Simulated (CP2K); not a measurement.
**Inner-shell spectrum of methylamine**

Where do the core excitations of methylamine lie (C K and N K edges), and which settings decide that?

Main program and level: CP2K 2026.2; linear-response TDDFT with core-valence separation, all-electron GAPW.

This is a report of a sequence of runs, with most program output left out.

## 1. The starting structure

Bond lengths: C1–N2 1.452 Å, C1–H3 1.094 Å, C1–H4 1.093 Å, C1–H5 1.094 Å, N2–H6 1.019 Å, N2–H7 1.019 Å. Angles: C1–N2–H6 109.4°, C1–N2–H7 109.4°, H6–N2–H7 106.1°, N2–C1–H3 110.2°, N2–C1–H4 110.2°, N2–C1–H5 110.6°, H3–C1–H4 108.4°, H3–C1–H5 108.7°, H4–C1–H5 108.7°.

## 2. Geometry

The start structure is a rough guess, built from the bonding pattern.

run.inp reads:

```
&GLOBAL
  PROJECT mol
  RUN_TYPE GEO_OPT
  PRINT_LEVEL LOW
  PREFERRED_DIAG_LIBRARY SCALAPACK
&END GLOBAL
&MOTION
  &GEO_OPT
    OPTIMIZER BFGS
    MAX_ITER 60
    MAX_FORCE 6.0E-4
    MAX_DR 6.0E-3
    RMS_DR 3.0E-3
  &END GEO_OPT
&END MOTION
&FORCE_EVAL
  &DFT
    BASIS_SET_FILE_NAME BASIS_MOLOPT_UZH
    POTENTIAL_FILE_NAME POTENTIAL_UZH
    CHARGE 0
    &MGRID
      CUTOFF 320
      REL_CUTOFF 40
    &END MGRID
    &SCF
      EPS_SCF 1.0E-6
      MAX_SCF 60
    &END SCF
    &XC
      &XC_FUNCTIONAL PBE
      &END XC_FUNCTIONAL
    &END XC
  &END DFT
  &SUBSYS
    &CELL
      ABC 10 10 10
      PERIODIC XYZ
    &END CELL
    &TOPOLOGY
      &CENTER_COORDINATES
      &END CENTER_COORDINATES
    &END TOPOLOGY
    &COORD
      C    -0.564500    0.099900   -0.038600
      N     0.850300   -0.090800   -0.303400
      H    -1.156400   -0.618000   -0.613200
      H    -0.870400    1.108800   -0.328700
      H    -0.779300   -0.039800    1.024700
      H     1.128800   -1.023400   -0.001000
      H     1.391600    0.563300    0.260400
    &END COORD
    &KIND C
      BASIS_SET TZV2P-MOLOPT-PBE-GTH-q4
      POTENTIAL GTH-PBE-q4
    &END KIND
    &KIND N
      BASIS_SET TZV2P-MOLOPT-PBE-GTH-q5
      POTENTIAL GTH-PBE-q5
    &END KIND
    &KIND H
      BASIS_SET TZV2P-MOLOPT-PBE-GTH-q1
      POTENTIAL GTH-PBE-q1
    &END KIND
  &END SUBSYS
&END FORCE_EVAL
```

Launch:

```
$ OMP_NUM_THREADS=2 cp2k.psmp -i run.inp -o run.out
```

Wall time 46 s (2 threads of Arm Neoverse V2, shared host); peak memory 0.58 GiB; 85 s of CPU time.

The optimisation converged. Bond lengths (Å): C1–N2 1.471, C–H 1.098 to 1.106, N–H 1.021.

## 3. C K edge, PBEh(45%), aug-cc-pVTZ

One atom of each bonding pattern is excited: C1 (bonded to N and 3 H).

run.inp reads:

```
&GLOBAL
  PROJECT mol
  RUN_TYPE ENERGY
  PRINT_LEVEL LOW
  PREFERRED_DIAG_LIBRARY SCALAPACK
&END GLOBAL
&FORCE_EVAL
  &DFT
    BASIS_SET_FILE_NAME EMSL_BASIS_SETS
    POTENTIAL_FILE_NAME POTENTIAL
    AUTO_BASIS RI_XAS MEDIUM
    CHARGE 0
    &MGRID
      CUTOFF 300
      REL_CUTOFF 50
      NGRIDS 5
    &END MGRID
    &QS
      METHOD GAPW
    &END QS
    &POISSON
      PERIODIC NONE
      PSOLVER WAVELET
    &END POISSON
    &SCF
      SCF_GUESS ATOMIC
      EPS_SCF 1.0E-07
      MAX_SCF 60
    &END SCF
    &XC
      &XC_FUNCTIONAL
        &HYB_GGA_XC_PBEH
          _BETA 0.45
        &END HYB_GGA_XC_PBEH
      &END XC_FUNCTIONAL
      &HF
        FRACTION 0.45
        &MEMORY
          MAX_MEMORY 3000
        &END MEMORY
      &END HF
    &END XC
    &XAS_TDP
      &DONOR_STATES
        DEFINE_EXCITED BY_INDEX
        ATOM_LIST 1
        STATE_TYPES 1s
        N_SEARCH 2
        LOCALIZE
      &END DONOR_STATES
      TAMM_DANCOFF T
      N_EXCITED 30
      GRID C 150 200
      &KERNEL
        RI_REGION 3
        &XC_FUNCTIONAL
          &HYB_GGA_XC_PBEH
            _BETA 0.45
          &END HYB_GGA_XC_PBEH
        &END XC_FUNCTIONAL
        &EXACT_EXCHANGE
          FRACTION 0.45
        &END EXACT_EXCHANGE
      &END KERNEL
    &END XAS_TDP
    &LOCALIZE
    &END LOCALIZE
  &END DFT
  &SUBSYS
    &CELL
      ABC 11 11 11
      PERIODIC NONE
    &END CELL
    &TOPOLOGY
      &CENTER_COORDINATES
      &END CENTER_COORDINATES
    &END TOPOLOGY
    &COORD
      C    -0.568145    0.092874   -0.004130
      N     0.858226   -0.077763   -0.322048
      H    -1.155618   -0.623035   -0.594607
      H    -0.888325    1.099102   -0.306204
      H    -0.837436   -0.044261    1.059647
      H     1.168245   -1.015741   -0.063639
      H     1.423053    0.568825    0.230981
    &END COORD
    &KIND C
      BASIS_SET aug-cc-pVTZ
      POTENTIAL ALL
    &END KIND
    &KIND N
      BASIS_SET aug-cc-pVTZ
      POTENTIAL ALL
    &END KIND
    &KIND H
      BASIS_SET aug-cc-pVTZ
      POTENTIAL ALL
    &END KIND
  &END SUBSYS
&END FORCE_EVAL
```

The job ended after 44 s (2 threads; peak memory 2.2 GiB; 79 s of CPU time).

207 basis functions. The leading line of an atom is its first one with 35 % of the strongest within 2.5 eV of its lowest line over the strength cut. The first lines with a strength over 0.0015, states within 0.01 eV together:

```
                    atom  energy (eV)  states  strength, one atom
C1 (bonded to N and 3 H)       283.77       1              0.0090
                               284.73       1              0.0189
                               284.76       1              0.0219
                               285.76       1              0.0066
                               285.99       1              0.0034
                               286.57       1              0.0088
                               286.75       1              0.0039
```

On this uncorrected scale the thresholds (GW2X ionisation energy less its shift, from the run below) lie at C1 286.0 eV; lines above them are discretised continuum.

Broadened with Gaussians of full width 0.5 eV, alike atoms added (oscillator strength per eV; rows of zeros left out):

```
E (eV)    sum
283.25  0.001
283.50  0.007
283.75  0.017
284.00  0.010
284.25  0.007
284.50  0.041
284.75  0.078
285.00  0.039
285.25  0.006
285.50  0.007
285.75  0.016
286.00  0.013
286.25  0.011
286.50  0.038
286.75  0.083
287.00  0.074
287.25  0.026
287.50  0.005
287.75  0.010
288.00  0.027
288.25  0.021
288.50  0.005
288.75  0.002
289.00  0.003
289.25  0.002
289.50  0.005
289.75  0.006
290.00  0.002
290.25  0.006
290.50  0.021
290.75  0.029
291.00  0.029
291.25  0.029
291.50  0.031
291.75  0.021
292.00  0.022
292.25  0.047
292.50  0.031
292.75  0.007
293.00  0.003
293.25  0.002
```

## 4. GW2X correction, C K edge

Changed: GW2X switched on. The orbitals of the earlier run with this functional and basis are copied in, so most of the SCF is skipped.

Edit run.inp of step 3 so:

```diff
@@ -25,3 +25,3 @@
     &SCF
-      SCF_GUESS ATOMIC
+      SCF_GUESS RESTART
       EPS_SCF 1.0E-07
@@ -64,2 +64,4 @@
       &END KERNEL
+      &GW2X
+      &END GW2X
     &END XAS_TDP
```

Run time: 20 s. Hardware: 2 threads; peak memory 2.5 GiB.

The closing ENERGY line (-95.249 Ha) differs from the SCF total energy (-95.790 Ha); it is printed after the GW2X step and isn't used here.

Against PBEh(45%) in aug-cc-pVTZ, the leading line moves by +5.40 eV, to 289.17 eV.

```
atom  GW2X shift (eV)  core ionisation energy (eV)  leading line (eV)  term value (eV)
  C1             5.40                       291.43             289.17             2.26
```

## 5. N K edge, PBEh(45%), aug-cc-pVTZ

One atom of each bonding pattern is excited: N2 (bonded to C and 2 H).

Edit run.inp of step 4 so:

```diff
@@ -45,3 +45,3 @@
         DEFINE_EXCITED BY_INDEX
-        ATOM_LIST 1
+        ATOM_LIST 2
         STATE_TYPES 1s
@@ -52,3 +52,3 @@
       N_EXCITED 30
-      GRID C 150 200
+      GRID N 150 200
       &KERNEL
@@ -64,4 +64,2 @@
       &END KERNEL
-      &GW2X
-      &END GW2X
     &END XAS_TDP
```

Elapsed: 18 s, on 2 threads; peak memory 2.2 GiB.

207 basis functions. The leading line of an atom is its first one with 35 % of the strongest within 2.5 eV of its lowest line over the strength cut. The first lines with a strength over 0.0015, states within 0.01 eV together:

```
                    atom  energy (eV)  states  strength, one atom
N2 (bonded to C and 2 H)       397.02       1              0.0086
                               397.99       1              0.0233
                               398.42       1              0.0032
                               398.87       1              0.0024
                               399.43       1              0.0048
                               399.51       1              0.0070
                               399.92       1              0.0163
```

On this uncorrected scale the thresholds (GW2X ionisation energy less its shift, from the run below) lie at N2 399.6 eV; lines above them are discretised continuum.

Broadened with Gaussians of full width 0.5 eV, alike atoms added (oscillator strength per eV; rows of zeros left out):

```
E (eV)    sum
396.50  0.001
396.75  0.007
397.00  0.016
397.25  0.009
397.50  0.004
397.75  0.023
398.00  0.044
398.25  0.026
398.50  0.009
398.75  0.006
399.00  0.006
399.25  0.014
399.50  0.026
399.75  0.032
400.00  0.040
400.25  0.046
400.50  0.045
400.75  0.021
401.00  0.010
401.25  0.025
401.50  0.030
401.75  0.011
402.00  0.002
402.25  0.003
402.50  0.004
402.75  0.002
403.00  0.002
403.25  0.002
403.50  0.001
403.75  0.002
404.00  0.004
404.25  0.018
404.50  0.034
404.75  0.019
405.00  0.009
405.25  0.018
405.50  0.024
405.75  0.024
406.00  0.015
406.25  0.004
406.50  0.010
406.75  0.019
```

## 6. GW2X correction, N K edge

Changed: GW2X switched on. The orbitals of the earlier run with this functional and basis are copied in, so most of the SCF is skipped.

Edit run.inp of step 5 so:

```diff
@@ -64,2 +64,4 @@
       &END KERNEL
+      &GW2X
+      &END GW2X
     &END XAS_TDP
```

Elapsed: 20 s, on 2 threads; peak memory 2.4 GiB.

The closing ENERGY line (-95.249 Ha) differs from the SCF total energy (-95.790 Ha); it is printed after the GW2X step and isn't used here.

Against PBEh(45%) in aug-cc-pVTZ, the leading line moves by +4.20 eV, to 401.22 eV.

```
atom  GW2X shift (eV)  core ionisation energy (eV)  leading line (eV)  term value (eV)
  N2             4.21                       403.82             401.22             2.60
```

## 7. Another functional, C K edge

Changed: functional from PBEh(45%) to BHandHLYP.

Edit run.inp of step 3 so:

```diff
@@ -31,8 +31,7 @@
       &XC_FUNCTIONAL
-        &HYB_GGA_XC_PBEH
-          _BETA 0.45
-        &END HYB_GGA_XC_PBEH
+        &HYB_GGA_XC_BHANDHLYP
+        &END HYB_GGA_XC_BHANDHLYP
       &END XC_FUNCTIONAL
       &HF
-        FRACTION 0.45
+        FRACTION 0.5
         &MEMORY
@@ -56,8 +55,7 @@
         &XC_FUNCTIONAL
-          &HYB_GGA_XC_PBEH
-            _BETA 0.45
-          &END HYB_GGA_XC_PBEH
+          &HYB_GGA_XC_BHANDHLYP
+          &END HYB_GGA_XC_BHANDHLYP
         &END XC_FUNCTIONAL
         &EXACT_EXCHANGE
-          FRACTION 0.45
+          FRACTION 0.5
         &END EXACT_EXCHANGE
```

It took 43 s on 2 threads; peak memory 2.2 GiB.

Against PBEh(45%) in aug-cc-pVTZ, the leading line moves by +2.00 eV, to 285.77 eV; the strength of C1's goes from 0.0090 to 0.0105. The next line of C1 over the strength cut lies 0.88 eV higher, against 0.96.

## 8. Another functional, N K edge

Changed: functional from PBEh(45%) to PBE.

Edit run.inp of step 5 so:

```diff
@@ -25,3 +25,3 @@
     &SCF
-      SCF_GUESS RESTART
+      SCF_GUESS ATOMIC
       EPS_SCF 1.0E-07
@@ -31,12 +31,5 @@
       &XC_FUNCTIONAL
-        &HYB_GGA_XC_PBEH
-          _BETA 0.45
-        &END HYB_GGA_XC_PBEH
+        &PBE
+        &END PBE
       &END XC_FUNCTIONAL
-      &HF
-        FRACTION 0.45
-        &MEMORY
-          MAX_MEMORY 3000
-        &END MEMORY
-      &END HF
     &END XC
@@ -56,9 +49,5 @@
         &XC_FUNCTIONAL
-          &HYB_GGA_XC_PBEH
-            _BETA 0.45
-          &END HYB_GGA_XC_PBEH
+          &PBE
+          &END PBE
         &END XC_FUNCTIONAL
-        &EXACT_EXCHANGE
-          FRACTION 0.45
-        &END EXACT_EXCHANGE
       &END KERNEL
```

Elapsed: 17 s, on 2 threads; peak memory 1 GiB.

Against PBEh(45%) in aug-cc-pVTZ, the leading line moves by -17.36 eV, to 379.66 eV; the strength of N2's goes from 0.0086 to 0.0017, so the two may not be the same state. The next line of N2 over the strength cut lies 0.86 eV higher, against 0.97.

## 9. GW2X on another functional, C K edge

Changed: functional from PBEh(45%) to BHandHLYP and GW2X switched on. The orbitals of the earlier run with this functional and basis are copied in, so most of the SCF is skipped.

Edit run.inp of step 3 so:

```diff
@@ -25,3 +25,3 @@
     &SCF
-      SCF_GUESS ATOMIC
+      SCF_GUESS RESTART
       EPS_SCF 1.0E-07
@@ -31,8 +31,7 @@
       &XC_FUNCTIONAL
-        &HYB_GGA_XC_PBEH
-          _BETA 0.45
-        &END HYB_GGA_XC_PBEH
+        &HYB_GGA_XC_BHANDHLYP
+        &END HYB_GGA_XC_BHANDHLYP
       &END XC_FUNCTIONAL
       &HF
-        FRACTION 0.45
+        FRACTION 0.5
         &MEMORY
@@ -56,10 +55,11 @@
         &XC_FUNCTIONAL
-          &HYB_GGA_XC_PBEH
-            _BETA 0.45
-          &END HYB_GGA_XC_PBEH
+          &HYB_GGA_XC_BHANDHLYP
+          &END HYB_GGA_XC_BHANDHLYP
         &END XC_FUNCTIONAL
         &EXACT_EXCHANGE
-          FRACTION 0.45
+          FRACTION 0.5
         &END EXACT_EXCHANGE
       &END KERNEL
+      &GW2X
+      &END GW2X
     &END XAS_TDP
```

Wall time 19 s (2 threads); peak memory 2.4 GiB.

The closing ENERGY line (-95.248 Ha) differs from the SCF total energy (-95.833 Ha); it is printed after the GW2X step and isn't used here.

Against PBEh(45%) in aug-cc-pVTZ, the leading line moves by +4.91 eV, to 288.68 eV. The next line of C1 over the strength cut lies 0.89 eV higher, against 0.96.

```
atom  GW2X shift (eV)  core ionisation energy (eV)  leading line (eV)  term value (eV)
  C1             2.91                       291.36             288.68             2.68
```

## 10. Another basis, N K edge

Changed: basis from aug-cc-pVTZ to aug-cc-pVDZ.

Edit run.inp of step 5 so:

```diff
@@ -25,3 +25,3 @@
     &SCF
-      SCF_GUESS RESTART
+      SCF_GUESS ATOMIC
       EPS_SCF 1.0E-07
@@ -87,3 +87,3 @@
     &KIND C
-      BASIS_SET aug-cc-pVTZ
+      BASIS_SET aug-cc-pVDZ
       POTENTIAL ALL
@@ -91,3 +91,3 @@
     &KIND N
-      BASIS_SET aug-cc-pVTZ
+      BASIS_SET aug-cc-pVDZ
       POTENTIAL ALL
@@ -95,3 +95,3 @@
     &KIND H
-      BASIS_SET aug-cc-pVTZ
+      BASIS_SET aug-cc-pVDZ
       POTENTIAL ALL
```

It took 20 s on 2 threads; peak memory 1.1 GiB.

Against PBEh(45%) in aug-cc-pVTZ, the leading line moves by +0.32 eV, to 397.34 eV.

```
                    atom  energy (eV)  states  strength, one atom
N2 (bonded to C and 2 H)       397.34       1              0.0084
                               398.33       1              0.0227
                               398.75       1              0.0033
                               399.29       1              0.0023
```

## 11. Another basis, C K edge

Changed: basis from aug-cc-pVTZ to aug-cc-pVDZ. The orbitals of the earlier run with this functional and basis are copied in, so most of the SCF is skipped.

Edit run.inp of step 3 so:

```diff
@@ -25,3 +25,3 @@
     &SCF
-      SCF_GUESS ATOMIC
+      SCF_GUESS RESTART
       EPS_SCF 1.0E-07
@@ -87,3 +87,3 @@
     &KIND C
-      BASIS_SET aug-cc-pVTZ
+      BASIS_SET aug-cc-pVDZ
       POTENTIAL ALL
@@ -91,3 +91,3 @@
     &KIND N
-      BASIS_SET aug-cc-pVTZ
+      BASIS_SET aug-cc-pVDZ
       POTENTIAL ALL
@@ -95,3 +95,3 @@
     &KIND H
-      BASIS_SET aug-cc-pVTZ
+      BASIS_SET aug-cc-pVDZ
       POTENTIAL ALL
```

Elapsed: 7 s, on 2 threads; peak memory 1 GiB; 11 s of CPU time.

Against PBEh(45%) in aug-cc-pVTZ, the leading line moves by +0.24 eV, to 284.01 eV. The next line of C1 over the strength cut lies 0.84 eV higher, against 0.96.

```
                    atom  energy (eV)  states  strength, one atom
C1 (bonded to N and 3 H)       284.01       1              0.0087
                               284.85       1              0.0015
                               284.98       1              0.0189
                               285.02       1              0.0216
```

## 12. The C K edge level by level

```
           level  exact exchange (%)  C1 (eV)
       PBEh(45%)                  45   283.77
       BHandHLYP                  50   285.77
PBEh(45%) + GW2X                  45   289.17
BHandHLYP + GW2X                  50   288.68
```

Leading lines.

## 13. The N K edge level by level

```
           level  exact exchange (%)  N2 (eV)
             PBE                   0   379.66
       PBEh(45%)                  45   397.02
PBEh(45%) + GW2X                  45   401.22
```

Leading lines.

## 14. Outcome

```json
{"C 1s ionisation energy, PBEh(45%) + GW2X": "C1 291.43 eV", "N 1s ionisation energy, PBEh(45%) + GW2X": "N2 403.82 eV", "C K edge, leading lines, PBEh(45%) + GW2X": "C1 289.17 eV", "N K edge, leading lines, PBEh(45%) + GW2X": "N2 401.22 eV"}
```

With GW2X the ionisation energy of C1 follows the functional less (291.43 and 291.36 eV) than the term value does (2.26 and 2.68 eV). At the C K edge the leading line of C1 moves from 283.8 eV (PBEh(45%)) to 285.8 eV (BHandHLYP); with GW2X it lies at 289.2 eV (PBEh(45%)) and 288.7 eV (BHandHLYP). At the N K edge the leading line of N2 moves from 379.7 eV (PBE) to 397.0 eV (PBEh(45%)); with GW2X it lies at 401.2 eV (PBEh(45%)). Lines are vertical, at one geometry, with no vibrational structure. GW2X ionisation energies and lines can be off by 1 to 2 eV either way, and a good line position may hide errors that cancel. These values hold no scalar relativity, about 0.1 eV for C 1s. Rydberg lines, and the discretised continuum above threshold, depend on the basis and the box.

[Logs are printed without paths, hosts, clocks, repeated set-up lines and the standing remarks that a program may print on its own settings, such as how far it seeks lower states.]

[Hosts, paths, dates, database ids (printed as entryN), source tags and the programs' standing remarks are cut or masked in the printed files.]
